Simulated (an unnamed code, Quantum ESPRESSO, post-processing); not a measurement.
# puckered SnS, 1 layer: response to a perpendicular field, part 5 of 6

Wanted: polarisability and gap of puckered SnS, 1 layer against a perpendicular field.

Quantum ESPRESSO 7.5; plane-wave DFT, PBE, GBRV ultrasoft pseudopotentials; geometry and cross-check by the unnamed code with PAW datasets.

So far. Step 11 (Self-consistent run: field 0.4 V/Å): The dipole goes from -0.0000 to 0.2091 e Å, 0.5228 e Å per V/Å. Step 12 (Potential by pp.x): The slope in the vacuum is 0.400 eV/Å for an applied 0.40 V/Å, as it should be.

### 13. Bands along a path: field 0.4 V/Å

f3.bands.in

```
&control
  prefix = 'f3.bands'
  outdir = './out'
  pseudo_dir = './pseudo'
  calculation = 'bands'
  tefield = .true.
  dipfield = .true.
/
&system
  ibrav = 0
  nat = 4
  ntyp = 2
  ecutwfc = 40
  ecutrho = 200
  occupations = 'smearing'
  smearing = 'fd'
  degauss = 0.004
  edir = 3
  emaxpos = 0.97
  eopreg = 0.04
  eamp = 0.00777876
  nbnd = 26
/
&electrons
  conv_thr = 1e-07
  mixing_beta = 0.4
  electron_maxstep = 120
  mixing_mode = 'local-TF'
/
ATOMIC_SPECIES
  Sn  118.7100  sn_pbe_v1.4.uspp.F.UPF
  S   32.0600  s_pbe_v1.4.uspp.F.UPF
CELL_PARAMETERS angstrom
  4.33065913494212 0.00000000000000 -0.00000000000000
  0.00000000000000 4.07062649005244 0.00000000000000
  -0.00000000000000 0.00000000000000 19.63760000000000
ATOMIC_POSITIONS crystal
  Sn  0.042020354703 0.000000000000 0.427218646861
  S   0.457979355459 0.500000000000 0.442067121263
  S   0.957979596853 0.000000000000 0.557932907100
  Sn  0.542020692985 0.500000000000 0.572781324776
K_POINTS crystal_b
5
  0.0000000000 0.0000000000 0.0000000000 14
  0.5000000000 0.0000000000 0.0000000000 14
  0.5000000000 0.5000000000 0.0000000000 14
  0.0000000000 0.5000000000 0.0000000000 14
  0.0000000000 0.0000000000 0.0000000000 1
```

Command:

```sh
$ cp -r out/f3.save out/f3.bands.save
$ cp out/f3.xml out/f3.bands.xml
$ OMP_NUM_THREADS=1 mpirun -n 4 pw.x -nk 4 -in f3.bands.in > f3.bands.out
```

Numbers of over 12 decimals in the logs are rounded to 6 here.

The log of the run:

```text
[banner, memory and clock lines left out]
Program PWSCF v.7.5 starts
[citation notice left out]

[...]
bravais-lattice index     =            0
     lattice parameter (alat)  =       8.1838  a.u.
     unit-cell volume          =    2336.1475 (a.u.)^3
     number of atoms/cell      =            4
     number of atomic types    =            2
     number of electrons       =        40.00
     number of Kohn-Sham states=           26
     kinetic-energy cutoff     =      40.0000  Ry
     charge density cutoff     =     200.0000  Ry
     Exchange-correlation=  SLA  PW   PBX  PBC
                           (   1   4   3   4   0   0   0)

[...]
PseudoPot. # 1 for Sn read from file:
     ./pseudo/sn_pbe_v1.4.uspp.F.UPF
     Pseudo is Ultrasoft + core correction, Zval = 14.0
     Generated by new atomic code, or converted to UPF format
     Using radial grid of  891 points,  6 beta functions with:
                l(1) =   0
                l(2) =   0
                l(3) =   1
                l(4) =   1
                l(5) =   2
                l(6) =   2
     Q(r) pseudized with  8 coefficients,  rinner =    1.350   1.350   1.350
                                                       1.350   1.350

     PseudoPot. # 2 for S  read from file:
     ./pseudo/s_pbe_v1.4.uspp.F.UPF
     Pseudo is Ultrasoft + core correction, Zval =  6.0
     Generated by new atomic code, or converted to UPF format
     Using radial grid of  907 points,  6 beta functions with:
                l(1) =   0
                l(2) =   0
                l(3) =   1
                l(4) =   1
                l(5) =   2
                l(6) =   2
     Q(r) pseudized with  8 coefficients,  rinner =    1.300   1.300   1.300
                                                       1.300   1.300

     atomic species   valence    mass     pseudopotential
     Sn               14.00   118.71000     Sn( 1.00)
     S                 6.00    32.06000     S ( 1.00)

     No symmetry found

[...]
number of k points=    57  Fermi-Dirac smearing, width (Ry)=  0.0040
[...]
Dense  grid:   111665 G-vectors     FFT dimensions: (  40,  36, 180)

     Smooth grid:    79995 G-vectors     FFT dimensions: (  36,  32, 150)

     The potential is recalculated from file :
     ./out/f3.bands.save/charge-density

     negative rho (up, down):  7.269E-05 0.000E+00

     Adding external electric field

     Computed dipole along edir(3) :
        Dipole                0.3952 Ry au,          1.0045 Debye
        Dipole field          0.0021 Ry au,

        E field amplitude [Ha a.u.]:  7.7788E-03
        Potential amp.        0.4028 Ry
        Total length         35.6253 bohr

     Starting wfcs are   26 randomized atomic wfcs

     Band Structure Calculation
     Davidson diagonalization with overlap

     ethr =  2.50E-10,  avg # of iterations = 51.7

     End of band structure calculation

          k = 0.0000 0.0000 0.0000 ( 10029 PWs)   bands (ev):

   -22.0766 -22.0629 -22.0327 -22.0006 -21.9948 -21.9925 -21.9801 -21.9550
   -21.9252 -21.9192 -14.2480 -12.8559  -7.3807  -5.4519  -4.6702  -4.1454
    -4.0284  -2.7669  -2.7325  -1.2264   0.6080   1.9587   2.2981   2.8168
     3.0409   3.5391

          k = 0.0357 0.0000 0.0000 ( 10015 PWs)   bands (ev):

   -22.0766 -22.0630 -22.0325 -22.0006 -21.9947 -21.9925 -21.9802 -21.9549
   -21.9252 -21.9193 -14.2422 -12.8567  -7.3978  -5.4950  -4.6550  -4.1254
    -4.0208  -2.7636  -2.6976  -1.2368   0.6195   1.9683   2.3077   2.7727
     3.0409   3.5002

[...]
```

This step gave:

```
valence top, on the run's zero       : -1.080 eV
conduction bottom, on the run's zero : 0.4304 eV
gap by band count                    : 1.511 eV
```

Band numbers count within the set of bands kept for display. The electronic bands at the labelled points (eV, zero at the highest filled level of the SCF mesh; v1 is the highest filled band, c1 the lowest empty one):

| point | v4 | v3 | v2 | v1 | c1 | c2 | c3 | c4 |
| --- | --- | --- | --- | --- | --- | --- | --- | --- |
| Γ | -2.94 | -1.68 | -1.64 | -0.13 | 1.70 | 3.05 | 3.39 | 3.91 |
| halfway | -2.35 | -1.57 | -0.58 | -0.51 | 2.21 | 2.38 | 3.38 | 3.50 |
| X | -1.86 | -1.81 | -0.34 | -0.25 | 1.92 | 2.00 | 3.08 | 3.17 |
| halfway | -2.22 | -2.21 | -1.12 | -1.05 | 2.80 | 2.87 | 3.94 | 4.00 |
| S | -3.17 | -3.16 | -1.43 | -1.40 | 3.56 | 3.69 | 4.46 | 4.52 |
| halfway | -2.33 | -2.32 | -1.22 | -1.16 | 2.66 | 2.69 | 3.81 | 3.90 |
| Y | -1.85 | -1.80 | -0.57 | -0.47 | 1.76 | 1.85 | 2.79 | 2.87 |
| halfway | -2.46 | -1.60 | -0.77 | -0.46 | 2.20 | 2.38 | 3.30 | 3.58 |
| Γ | -2.94 | -1.68 | -1.64 | -0.13 | 1.70 | 3.05 | 3.39 | 3.91 |

Upper empty bands that drop with the field can be states of the vacuum, held by the sawtooth; they depend on the cell's width.

Along this path the valence top lies near X and the conduction bottom near Y.

### 14. Valence density

plot_num = 0 writes the valence density.

f0.rho.in

```
&inputpp
  prefix = 'f0'
  outdir = './out'
  filplot = 'f0.rho.dat'
  plot_num = 0
/
```

Command:

```sh
$ OMP_NUM_THREADS=1 mpirun -n 4 pp.x -in f0.rho.in > f0.rho.out
```

The log of the run:

```text
[banner, memory and clock lines left out]
Program POST-PROC v.7.5 starts

          URL

     ./out/f0.save/

     IMPORTANT: XC functional enforced from input :
     Exchange-correlation= PBE
                           (   1   4   3   4   0   0   0)
     Any further DFT definition will be discarded
     Please, verify this is what you really want

     negative rho (up, down):  7.476E-05 0.000E+00

     Adding external electric field

     Computed dipole along edir(3) :
        Dipole               -0.0000 Ry au,         -0.0000 Debye
        Dipole field         -0.0000 Ry au,

        Potential amp.        0.0000 Ry
        Total length         35.6253 bohr

     Calling punch_plot, plot_num =   0
     Writing data to file  f0.rho.dat
     Message from routine chdens:
     namelist plot not found or invalid, exiting
```

Numbers from this step:

```
electrons by integration : 40.00 e
```

Mean over planes. The valence density, planar mean by z:

z (Å), valence density, planar mean (e/Å³) and a bar:
```
      4.5      0.000 
      5.0      0.000 
      5.5      0.001 
      6.0      0.002 
      6.5      0.009 
      7.0      0.036 #
      7.5      0.134 #####
      8.0      0.579 ####################
      8.5      0.887 ##############################
      9.0      0.410 ##############
      9.5      0.184 ######
     10.0      0.159 #####
     10.5      0.320 ###########
     11.0      0.806 ###########################
     11.5      0.760 ##########################
     12.0      0.195 #######
     12.5      0.052 ##
     13.0      0.014 
     13.5      0.003 
     14.0      0.001 
     14.5      0.000 
     15.0      0.000
```

Valence density in the ca plane at fractional y = 0.000, with atoms of Sn and S within 0.2 Å of it. It is the smooth field of the valence electrons, not physical close to the nuclei.

Values in e/Å³, 6 rows by 16 columns, each cell a mean:
```
0.0 0.0 0.0 0.0 0.0 0.0 0.1 1.5 2.1 0.5 0.9 0.6 0.0 0.0 0.0 0.0
0.0 0.0 0.0 0.0 0.0 0.0 0.0 0.1 0.1 0.1 0.5 0.2 0.0 0.0 0.0 0.0
0.0 0.0 0.0 0.0 0.0 0.0 0.0 0.0 0.0 0.0 0.1 0.1 0.0 0.0 0.0 0.0
0.0 0.0 0.0 0.0 0.0 0.0 0.0 0.1 0.1 0.0 0.1 0.0 0.0 0.0 0.0 0.0
0.0 0.0 0.0 0.0 0.0 0.0 0.1 0.9 1.3 0.2 0.3 0.2 0.0 0.0 0.0 0.0
0.0 0.0 0.0 0.0 0.0 0.0 0.1 4.2 6.0 0.5 0.9 0.6 0.0 0.0 0.0 0.0
```
Columns run along c (16.0 Å, from fractional 0.03 to 0.84 of the cell), rows up along a (4.3 Å). Atoms in or near the plane, at fractional coordinates: Sn at (0.43, 0.04), S at (0.56, 0.96).

The density integrates to 40.000 electrons, as the 40 of the input ask.

### 15. Density by pp.x

f2.rho.in

```
&inputpp
  prefix = 'f2'
  outdir = './out'
  filplot = 'f2.rho.dat'
  plot_num = 0
/
```

Command:

```sh
$ OMP_NUM_THREADS=1 mpirun -n 4 pp.x -in f2.rho.in > f2.rho.out
```

### 16. Charge moved by a field of 0.2 V/Å

Numbers from this step:

```
largest charge moved across a plane : 0.001113 e/Å²
dipole step                         : -1.072 eV
```

Planar mean against z:

z (Å), planar mean (e/Å³) and a bar from the least value:
```
      2.0    0.00000 ###############
      2.5    0.00000 ###############
      3.0    0.00000 ###############
      3.5    0.00000 ###############
      4.0    0.00000 ###############
      4.5    0.00001 ###############
      5.0    0.00002 ################
      5.5    0.00007 #################
      6.0    0.00016 ###################
      6.5    0.00036 #######################
      7.0    0.00065 #############################
      7.5    0.00070 ##############################
      8.0    0.00028 #####################
      8.5   -0.00022 ##########
      9.0   -0.00005 ##############
      9.5    0.00013 ##################
     10.0   -0.00008 #############
     10.5   -0.00006 ##############
     11.0    0.00020 ###################
     11.5   -0.00017 ############
     12.0   -0.00063 ##
     12.5   -0.00071 
     13.0   -0.00043 ######
     13.5   -0.00019 ###########
     14.0   -0.00008 ##############
     14.5   -0.00003 ###############
     15.0   -0.00001 ###############
     15.5    0.00000 ###############
     16.0    0.00000 ###############
     16.5    0.00000 ###############
     17.0    0.00000 ###############
     17.5    0.00000 ###############
```

The running integral, electrons below z oscillates, so the rows of the table below give means over windows of 0.5 Å about each position, cut where the curve ends. Its maxima inside the range that stand out by 2 % of the span (Å: e/Å²): 8.18: 0.00111, 9.71: 0.00106, 11.35: 0.00111. Its minima: 9.06: 9.9e-4, 10.47: 9.9e-4.

The running integral, electrons below z by z; means over each step:

z (Å), running integral, electrons below z (e/Å²) and a bar:
```
      2.5    0.00000 
      3.0    0.00000 
      3.5    0.00000 
      4.0    0.00000 
      4.5    0.00001 
      5.0    0.00001 
      5.5    0.00004 #
      6.0    0.00010 ###
      6.5    0.00024 #######
      7.0    0.00051 ##############
      7.5    0.00085 ########################
      8.0    0.00108 ##############################
      8.5    0.00106 ##############################
      9.0    0.00100 ############################
      9.5    0.00104 #############################
     10.0    0.00104 #############################
     10.5    0.00100 ############################
     11.0    0.00106 #############################
     11.5    0.00108 ##############################
     12.0    0.00086 ########################
     12.5    0.00050 ##############
     13.0    0.00023 ######
     13.5    0.00009 ###
     14.0    0.00003 #
     14.5    0.00001 
     15.0    0.00000 
     15.5    0.00000 
     16.0    0.00000 
     16.5    0.00000 
     17.0    0.00000
```

### 17. Polarisability from the dipole between 0 and 0.1 V/A

Numbers from this step:

| Quantity | Value |
| --- | --- |
| change of slope in the vacuum | 0.09999 eV/Å |
| polarisability a cell | 7.508 Å³ |
| sheet polarisability 4πα/A | 5.352 Å |

Change of the potential energy, second field less first against z:

| z (Å) | change of the potential energy, second field less first (eV) |
| --- | --- |
| 0.0 | -0.356 |
| 0.5 | -0.663 |
| 1.0 | -0.613 |
| 1.5 | -0.563 |
| 2.0 | -0.513 |
| 2.5 | -0.463 |
| 3.0 | -0.413 |
| 3.5 | -0.363 |
| 4.0 | -0.313 |
| 4.5 | -0.264 |
| 5.0 | -0.214 |
| 5.5 | -0.165 |
| 6.0 | -0.117 |
| 6.5 | -0.0734 |
| 7.0 | -0.0379 |
| 7.5 | -0.0167 |
| 8.0 | -0.0102 |
| 8.5 | -0.00978 |
| 9.0 | -0.00611 |
| 9.5 | -0.00156 |
| 10.0 | 8.1e-4 |
| 10.5 | 0.00468 |
| 11.0 | 0.00918 |
| 11.5 | 0.0100 |
| 12.0 | 0.0139 |
| 12.5 | 0.0311 |
| 13.0 | 0.0636 |
| 13.5 | 0.106 |
| 14.0 | 0.153 |
| 14.5 | 0.202 |
| 15.0 | 0.252 |
| 15.5 | 0.302 |
| 16.0 | 0.351 |
| 16.5 | 0.401 |
| 17.0 | 0.451 |
| 17.5 | 0.501 |
| 18.0 | 0.551 |
| 18.5 | 0.601 |
| 19.0 | 0.639 |
| 19.5 | -0.120 |

### 18. Dipole against field

Table of dipole along the normal, dipole moment by applied field:

| applied field (V/Å) | dipole along the normal, dipole moment (e·Å) |
| --- | --- |
| 0.000 | 0 |
| 0.100 | 0.0521 |
| 0.200 | 0.104 |
| 0.400 | 0.209 |

### 19. Cross-check with the unnamed code: field 0.1 V/Å

A second code with its own PAW datasets, on the same atoms.

Level of this step: plane-wave DFT, PBE, unnamed-code PAW (unnamed code).

input.yaml

```yaml
crystal:
  lattice:
    - [4.3306591349, 0.0, 0.0]
    - [0.0, 4.0706264901, 0.0]
    - [0.0, 0.0, 19.6376]
  atoms:
    - { symbol: Sn, position: [0.0420203547, 0.0, 0.4272186469] }
    - { symbol: S, position: [0.4579793555, 0.5, 0.4420671213] }
    - { symbol: S, position: [0.9579795969, 0.0, 0.5579329071] }
    - { symbol: Sn, position: [0.542020693, 0.5, 0.5727813248] }
kpoints:
  mp_grid: { grid: [8, 8, 1] }
hamiltonian:
  xc: pbe
scf:
  occupations: { method: fermi_dirac, width: 0.054 }
  convergence: { dr2_threshold: 1.0e-09 }
efield:
  axis: 3
  dipole_correction: true
  ramp_position: 0.97
  ramp_width: 0.04
  amplitude: 0.1
output:
  write_potential: true
  write_density: true
  volumetric_format: npy
```

Command:

```sh
$ dft run input.yaml --threads 4 --pin off --max-ram 8192MiB --backend cpu --events-out ev --progress --plain --runs-dir out
```

The log of the run:

```text
[...]
Crystal: 4 atoms, lattice volume = 346.181 Å³
Basis set: ecut = 420 eV, 6755 PW (Γ)
Bands: 24, of which v1, the nominal top of the filled ones, is band 20 counted from 1 (19 counted from 0)
Symmetry: 2 space group operations
k-points: 25 of 64 (time reversal used)
[...]
SCF iter   1: F=—  HF=-13855.083845 eV  |F-HF|=—  |Δ(HF+E_count)|=         —  Δρ=2.04e-2  dr2=3.22e0  ethr=3.10e-3  p=0.054 e·Å  D=2.81e-2 V/Å  ΔV_dip=-0.55 eV  dr2_dipole=4.34e-5  V_vac-E_F(+/−)=5.85/4.59 eV  ⟨swp⟩=8.0  Hψ=3230  notcnv=0
[...]
SCF iter  11: F=-13854.199551 eV  HF=-13854.199551 eV  |F-HF|=4.47e-10  |Δ(HF+E_count)|=  2.91e-10  Δρ=3.31e-7  dr2=7.07e-10  ethr=2.50e-12  p=0.052 e·Å  D=2.73e-2 V/Å  ΔV_dip=-0.54 eV  dr2_dipole=1.01e-12  V_vac-E_F(+/−)=4.47/3.20 eV  ⟨swp⟩=4.2  Hψ=1802  notcnv=0
SCF 1 converged in 11 iterations: F = -13854.199551 eV  dr2 = 7.07e-10
[...]
WARN: The output density's exchange-correlation potential varies sharply where the density is thin. Do not read a vacuum level from v_tot or v_xc, or from such a field of the output density. On a cell that repeats whose density bears no net charge and no dipole along the vacuum's axis use v_es (v_loc + v_h of the components); under efield.dipole_correction with no amplitude use v_es + v_field, which holds any externa [...]
SCF converged after 11 iterations
Free energy (F): -13854.199551 eV
[...]
Internal energy: -13854.199551 eV  (E = F + TS)
E sigma→0 (E₀):  -13854.199551 eV
Entropy (-TS):   -0.000000 eV (-0.000 meV/atom)
Fermi energy:    -0.349868 eV
Dipole field:    D = 0.027291 V/Å  (p = 0.052211 e·Å, saw-weighted, corrected)
Work function:   not extracted (applied field tilts the vacuum); planar V_es + V_field profile in the machine report
[...]
--- Band table (eV; the first three rows and the last of 25) ---
  k-point 0: bands = [... 16 lower, -4.0615, -2.8037, -2.7712, -1.2644, 0.6138, 2.2654, 2.6431, 2.9380]
  k-point 1: bands = [... 16 lower, -3.9236, -2.8058, -2.4540, -1.3473, 0.7385, 2.3927, 2.5443, 2.6778]
  k-point 2: bands = [... 16 lower, -3.5895, -2.7286, -1.9006, -1.5927, 1.1075, 1.2493, 2.1855, 2.5108]
  k-point 24: bands = [... 16 lower, -4.2929, -4.2919, -2.5510, -2.5440, 2.4901, 2.5227, 3.3628, 3.3795]
```

Elapsed: 7.9 s, on 4 threads; peak memory 0.65 GiB.

Numbers from this step:

- free energy: -13854.1996 eV
- Fermi energy: -0.3499 eV
- gap by band count: 1.567 eV
- dipole along the normal: 0.05221 e·Å

At 0.1 V/Å the unnamed code's dipole is 0.0522 e Å against 0.0521 from pw.x.

### 20. Cross-check with the unnamed code: field -0.1 V/Å

input.yaml, as its differences from the input of step 19:

```diff
@@ -22,3 +22,3 @@
   ramp_width: 0.04
-  amplitude: 0.1
+  amplitude: -0.1
 output:
```

The log of the run:

```text
[...]
Crystal: 4 atoms, lattice volume = 346.181 Å³
Basis set: ecut = 420 eV, 6755 PW (Γ)
Bands: 24, of which v1, the nominal top of the filled ones, is band 20 counted from 1 (19 counted from 0)
Symmetry: 2 space group operations
k-points: 25 of 64 (time reversal used)
[...]
--- Band table (eV; the first three rows and the last of 25) ---
  k-point 0: bands = [... 16 lower, -4.0901, -2.8322, -2.7998, -1.2930, 0.5853, 2.2369, 2.6183, 2.9120]
  k-point 1: bands = [... 16 lower, -3.9522, -2.8344, -2.4825, -1.3759, 0.7099, 2.3642, 2.5157, 2.6507]
  k-point 2: bands = [... 16 lower, -3.6180, -2.7572, -1.9292, -1.6213, 1.0790, 1.2207, 2.1570, 2.4823]
  k-point 24: bands = [... 16 lower, -4.3215, -4.3205, -2.5796, -2.5725, 2.4616, 2.4941, 3.3343, 3.3509]
[key lines of the parts left out:]
SCF converged after 11 iterations
Free energy (F): -13854.199551 eV
Fermi energy:    -0.378425 eV
Dipole field:    D = -0.027291 V/Å  (p = -0.052212 e·Å, saw-weighted, corrected)
```

It took 7.9 s on 4 threads; peak memory 0.65 GiB; 30 s of CPU time.

Read from the output:

- Fermi energy: -0.3784 eV
- dipole along the normal: -0.05221 e·Å

### 21. Dipole against field, the unnamed code

Dipole along the normal, dipole moment against applied field:

| applied field (V/Å) | dipole along the normal, dipole moment (e·Å) |
| --- | --- |
| -0.1000 | -0.0522 |
| 0.0000 | 6.2e-5 |
| 0.1000 | 0.0522 |

[end of part 5 of 6]

[Logs are printed without paths, hosts, clocks, repeated set-up lines and the standing remarks that a program may print on its own settings, such as how far it seeks lower states.]

[Hosts, paths, dates, database ids (printed as entryN), source tags and the programs' standing remarks are cut or masked in the printed files.]

[Maps of the electrostatic potential energy from the unnamed code leave out the sawtooth potential of an applied field or a dipole correction, so their vacuum need not be flat; planar profiles and work functions include it.]
